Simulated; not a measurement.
## Gaps and forces of random alloy of the monolayer 2H MoS2-MoSe2 line, x = 0.12 (75 atoms) up the ladder of functionals

Aim: see how levels and forces of random alloy of the monolayer 2H MoS2-MoSe2 line, x = 0.12 (75 atoms) change from semilocal to hybrid functionals, and at what cost.

Method: Kohn-Sham DFT, PBE, PAW (set soft_2), plane waves.

Most raw output is cut from this account.

## (1) Set-up

The cell holds 75 atoms: 25 Mo, 44 S and 6 Se. Its edges and angles: a = 15.988 Å, b = 15.987 Å, c = 18.500 Å, α = 90.0°, β = 90.0°, γ = 120.0°. It derives from MoS2 (monolayer 2H MoS2-MoSe2) and MoSe2, repeated 5×5×1. Monolayer 2H MoS2-MoSe2: 75 atoms, 6 of 50 S sites given to Se at random, cell and internal coordinates interpolated linearly between the end members (Vegard's rule); not relaxed, displaced by a Gaussian of 0.02 Å. Lattice constants are starting values near those of PBE. Vacuum lies along c.

What the set-up can't give: The host structure and its lattice constant were typed by rule, without a check against the phase diagram. The Brillouin zone is sampled at Γ only, in a cell whose shortest periodic width is 14 Å.

## (2) Plane-wave single point

The first run fixes the reference, at a cutoff of 420 eV.

The input, input.yaml:

```yaml
crystal:
  lattice:
    - [15.9875, 0.0, 0.0]
    - [-7.99375, 13.84558, 0.0]
    - [0.0, 0.0, 18.5]
  atoms:
    - { symbol: Mo, position: [0.00159, 0.99912, 0.49943] }
    - { symbol: S, position: [0.13262, 0.06792, 0.58282] }
    - { symbol: S, position: [0.13497, 0.06557, 0.41504] }
    - { symbol: Mo, position: [0.00074, 0.20211, 0.49777] }
    - { symbol: S, position: [0.13265, 0.26611, 0.58653] }
    - { symbol: Se, position: [0.13183, 0.26642, 0.41375] }
    - { symbol: Mo, position: [0.00047, 0.40084, 0.49881] }
    - { symbol: S, position: [0.13542, 0.46797, 0.58585] }
[... 63 atom lines left out ...]
    - { symbol: S, position: [0.93171, 0.66488, 0.41564] }
    - { symbol: Mo, position: [0.80047, 0.79937, 0.50152] }
    - { symbol: S, position: [0.93466, 0.869, 0.58585] }
    - { symbol: S, position: [0.93536, 0.86682, 0.41338] }
kpoints:
  mp_grid: { grid: [1, 1, 1] }
hamiltonian:
  xc: pbe
scf:
  occupations: { method: fixed }
output:
  forces: true
  populations: true
  dos:
    method: { smearing: { sigma: 0.08 } }
    de: 0.1
    projected: { site_lists: { Mo: [Mo], S: [S], Se: [Se] } }
  eigenvalues: true
  write_density: true
  write_potential: true
  volumetric_format: npy
```

Command:

```bash
> dft run input.yaml --threads 8 --pin off --max-ram 15872MiB --backend cpu --events-out ev --progress --plain --runs-dir out
```

The job ended after 36 s (8 threads of Arm Neoverse V2, shared host; peak memory 5 GiB).

Numbers from this run:

| Item | Value |
| --- | --- |
| free energy | -196468.5803 eV |
| free energy per atom | -2619.5811 eV/atom |
| SCF cycles | 12 |
| r.m.s. force component | 0.6992 eV/Å |
| longest force | 3.382 eV/Å |
| Fermi energy | -0.4814 eV |
| gap (highest filled to lowest empty level) | 1.93 eV |
| potential in mid-vacuum, over the Fermi level | 5.906 eV |
| potential 4.5 Å over the upper face | 5.93 eV |
| potential 4.5 Å under the lower face | 5.882 eV |
| spilling of the projection | 0.006929 |

The r.m.s. force component of 0.70 eV/Å sets the scale for the differences below.

## (3) Functional HSE06

HSE06 mixes in a quarter of exact exchange at short range, which counters self-interaction, at a higher cost.

This step: Kohn-Sham DFT, HSE06, PAW (set soft_2), plane waves.

Changes to input.yaml since step 2:

```diff
@@ -10,3 +10,3 @@
 hamiltonian:
-  xc: pbe
+  xc: hse06
 scf:
@@ -21,4 +21 @@
   eigenvalues: true
-  write_density: true
-  write_potential: true
-  volumetric_format: npy
```

Wall time 9.6 min (8 threads); peak memory 12 GiB; 74 min of CPU time.

Forces differ from the reference by 254 meV/Å r.m.s., 36 % of their size; the gap by +0.61 eV. It took 9.6 min and 29 cycles; the reference's time can't be set against it, since the two runs asked for unlike analyses.

Numbers from this run:

```
free energy                                      : -196549.0934 eV
free energy per atom                             : -2620.6546 eV/atom
SCF cycles                                       : 29
r.m.s. force component                           : 0.7568 eV/Å
longest force                                    : 3.406 eV/Å
Fermi energy                                     : -0.9475 eV
gap (highest filled to lowest empty level) : 2.544 eV
spilling of the projection                       : 0.007563
```

Length of the force by element:

```
element  coordination  atoms  mean length of the force (eV/Å)  spread  least  most
     Mo           all     25                             1.31   0.756  0.350  3.41
      S           all     44                            0.965   0.306  0.278  1.53
     Se           all      6                             2.08   0.205   1.74  2.36
```

Löwdin charges by element (they lack the spilled electrons, 0.072 e an atom on average):

```
element  coordination  atoms  mean charge (e)  spread   least     most
     Mo           all     25            0.379  0.0364   0.291    0.412
      S           all     44           -0.100   0.013  -0.128  -0.0707
     Se           all      6           0.0515  0.0131  0.0345   0.0732
```

Charge against the make-up of the first shell:

```
Se neighbours of Mo  atoms  mean charge (e)
                  0     14            0.405
                  1      7            0.369
                  2      1            0.338
                  3      3            0.296
```

Density of states as counts of states in windows of 1 eV (from the Fermi level), total and the larger projections:

```
from (eV)  to (eV)  total   S p  Mo d  Se p   S s
      -18      -16    0.0   0.0   0.0   0.0   0.0
      -16      -15    7.3   0.2   0.1   0.1   3.1
      -15      -14   20.6   0.6   0.8   0.1  11.8
      -14      -13   72.1   1.4   9.2   0.2  54.5
      -13       -7    0.0   0.0   0.0   0.0   0.0
       -7       -6   13.9   6.8   3.8   1.7   0.5
       -6       -5   55.3  30.7  16.7   4.1   1.0
       -5       -4   55.4  30.6  15.1   3.6   3.1
       -4       -3   64.5  36.5  20.4   4.3   1.3
       -3       -2   66.7  37.9  22.1   4.0   1.1
       -2       -1   46.1  32.6   7.1   4.7   0.5
       -1        0   47.3  10.9  32.3   1.9   0.5
        0        1    0.9   0.3   0.5   0.0   0.0
        1        2    0.0   0.0   0.0   0.0   0.0
        2        3   47.4  12.6  31.1   1.3   0.4
        3        4   78.9  23.3  46.4   3.2   1.9
```

The curve was stored every 0.100 eV, coarse against its broadening of 0.08 eV, so these counts are rough.

With fixed occupations the program's Fermi level is the highest filled level; weight inside the gap is the broadening of levels at its edges.

The stored curve holds about 450 of the 710 electrons; the rest, give or take the few that broadening carries across the Fermi level, lie in deeper levels below its range.

The levels nearest the highest filled one (over half full), pooled over k-points and spins:

```
level less the highest filled one (eV)  occupation
                                -0.215           2
                                -0.185           2
                                -0.161           2
                                -0.152           2
                                -0.118           2
                                     0           2
                                  2.54           0
                                  2.55           0
                                  2.57           0
                                  2.58           0
                                  2.59           0
                                  2.61           0
```

## (4) Functional LDA

LDA has no gradient correction and tends to overbind.

This step: Kohn-Sham DFT, LDA, PAW (set soft_2), plane waves.

Changes to input.yaml since step 3:

```diff
@@ -10,3 +10,3 @@
 hamiltonian:
-  xc: hse06
+  xc: lda
 scf:
```

The job ended after 34 s (8 threads; peak memory 4.6 GiB).

Forces differ from the reference by 291 meV/Å r.m.s., 42 % of their size; the gap by -0.018 eV.

## (5) Functional PBEsol

PBEsol restores the gradient expansion of exchange for slowly varying densities and usually gives shorter bonds in solids than PBE.

This step: Kohn-Sham DFT, PBEsol, PAW (set soft_2), plane waves.

Changes to input.yaml since step 4:

```diff
@@ -10,3 +10,3 @@
 hamiltonian:
-  xc: lda
+  xc: pbesol
 scf:
```

Run time: 35 s. Hardware: 8 threads; peak memory 5 GiB.

Forces differ from the reference by 175 meV/Å r.m.s., 25 % of their size; the gap by -0.005 eV.

## (6) What each setting buys

Each row is set against the plane-wave reference (Kohn-Sham DFT, PBE, PAW (set soft_2), plane waves; r.m.s. force component 0.699 eV/Å). Times are for 8 threads of Arm Neoverse V2, shared host. The reference's time includes grids, which some other runs skip.

```
              run  Δ force, r.m.s. (meV/Å)  share of r.m.s. force (%)  Δ gap (eV)  cycles     time  host memory (GiB)
        reference                        -                          -           -      12     36 s                5.0
 functional HSE06                      254                       36.3       0.613      29  9.6 min                 12
   functional LDA                      291                       41.6     -0.0176      13     34 s                4.6
functional PBEsol                      175                       25.0      -0.005      14     35 s                5.0
```

## (7) What the reference run shows

The comparisons rest on this run, so its electronic structure is set out here.

Length of the force by element:

```
element  coordination  atoms  mean length of the force (eV/Å)  spread  least   most
     Mo           all     25                             1.28   0.754  0.337   3.38
      S           all     44                            0.529   0.232  0.120  0.974
     Se           all      6                             2.58   0.197   2.27   2.87
```

Löwdin charges by element (they lack the spilled electrons, 0.066 e an atom on average):

```
element  coordination  atoms  mean charge (e)  spread   least     most
     Mo           all     25            0.325  0.0335   0.245    0.355
      S           all     44          -0.0813  0.0125  -0.108  -0.0527
     Se           all      6           0.0617  0.0127  0.0452   0.0825
```

Charge against the make-up of the first shell:

```
Se neighbours of Mo  atoms  mean charge (e)
                  0     14            0.349
                  1      7            0.316
                  2      1            0.288
                  3      3            0.249
```

Density of states as counts of states in windows of 1 eV (from the Fermi level), total and the larger projections:

```
from (eV)  to (eV)  total   S p  Mo d  Se p   S s
      -14      -13   12.1   0.3   0.2   0.1   6.0
      -13      -12   63.9   1.5   6.3   0.3  45.2
      -12      -11   22.1   0.3   3.4   0.0  17.8
      -11       -6    0.0   0.0   0.0   0.0   0.0
       -6       -5   38.2  20.0  10.8   4.1   0.8
       -5       -4   46.9  26.8  14.9   2.7   1.0
       -4       -3   77.6  41.7  23.1   5.0   3.8
       -3       -2   58.8  31.9  21.2   3.5   0.5
       -2       -1   70.7  47.4  14.9   5.5   1.5
       -1        0   56.7  16.9  34.0   3.2   0.6
        0        1    1.2   0.4   0.7   0.1   0.0
        1        2   10.3   2.9   6.6   0.2   0.1
        2        3  101.5  29.7  62.3   3.3   1.8
```

The curve was stored every 0.10 eV, coarse against its broadening of 0.08 eV, so these counts are rough.

With fixed occupations the program's Fermi level is the highest filled level; weight inside the gap is the broadening of levels at its edges.

Between -26 and -14 eV lie 2 more states.

The stored curve holds about 450 of the 710 electrons; the rest, give or take the few that broadening carries across the Fermi level, lie in deeper levels below its range.

The levels nearest the highest filled one (over half full), pooled over k-points and spins:

```
level less the highest filled one (eV)  occupation
                                -0.214           2
                                -0.188           2
                                -0.167           2
                                -0.161           2
                                -0.132           2
                                     0           2
                                  1.93           0
                                  1.94           0
                                  1.97           0
                                  1.97           0
                                  1.98           0
                                  2.00           0
```

Planar average of the electrostatic potential energy along the normal, with the Fermi level as zero, after a running mean with a triangular window 4 Å wide at its base:

```
height (Å)  potential energy (eV)
       0.0                   5.91
       0.6                   5.90
       1.0                   5.90
       1.6                   5.89
       2.1                   5.89
       2.7                   5.89
       3.1                   5.88
       3.7                   5.87
       4.1                   5.86
       4.7                   5.79
       5.2                   5.54
       5.8                   4.47
       6.4                   2.41
       6.8                   0.27
       7.4                  -3.34
       7.8                  -6.07
       8.4                  -8.93
       8.9                 -10.41
       9.5                 -10.72
       9.9                  -9.53
      10.5                  -6.92
      11.0                  -4.31
      11.5                  -0.54
      12.0                   1.82
      12.6                   4.14
      13.2                   5.46
      13.6                   5.82
      14.2                   5.92
      14.7                   5.93
      15.2                   5.93
      15.7                   5.93
      16.3                   5.92
      16.7                   5.92
      17.3                   5.91
      17.8                   5.91
      18.4                   5.91
```

Electrostatic potential energy in the ca plane at fractional y = 0.263, with atoms of S and Se within 0.2 Å of it. With pseudopotentials it is smooth inside the atoms' cores, unlike the true potential.

Ten even steps from '0' (-28 eV) to '9' (5 eV), each cell a mean:
```
99999999999999997323677741148999999999999999
99999999999999994000388710017999999999999999
99999999999999997212677752258999999999999999
99999999999999999888632478899999999999999999
99999999999999999877643577889999999999999999
99999999999999997201577730038999999999999999
99999999999999994000388710017999999999999999
99999999999999998434666763369999999999999999
99999999999999999988631478999999999999999999
99999999999999999767754676789999999999999999
99999999999999995000588720038999999999999999
99999999999999994000488610028999999999999999
99999999999999998656765665589999999999999999
99999999999999999988632478899999999999999999
99999999999999998545665664468999999999999999
99999999999999984453378625536999999999999999
99999999999999985343477634437999999999999999
99999999999999998656654666679999999999999999
99999999999999999888631478899999999999999999
99999999999999997444666763369999999999999999
99999999999999983464378710007999999999999999
99999999999999985343577730038999999999999999
99999999999999998767633577889999999999999999
99999999999999999988622578899999999999999999
```
Columns run along c (18.5 Å; values clipped at the 3rd and 97th percentile), rows up along a (16.0 Å). Atoms in or near the plane, at fractional coordinates: S at (0.59, 0.13), Se at (0.41, 0.13), Se at (0.59, 0.33), Se at (0.42, 0.33), S at (0.58, 0.53), S at (0.41, 0.53), S at (0.59, 0.73), S at (0.42, 0.73), S at (0.59, 0.94), S at (0.42, 0.93).

(Part 1 of 2 ends here.)

[Logs are printed without paths, hosts, clocks, repeated set-up lines and the standing remarks that a program may print on its own settings, such as how far it seeks lower states.]

[Hosts, paths, dates, database ids (printed as entryN), source tags and the programs' standing remarks are cut or masked in the printed files.]
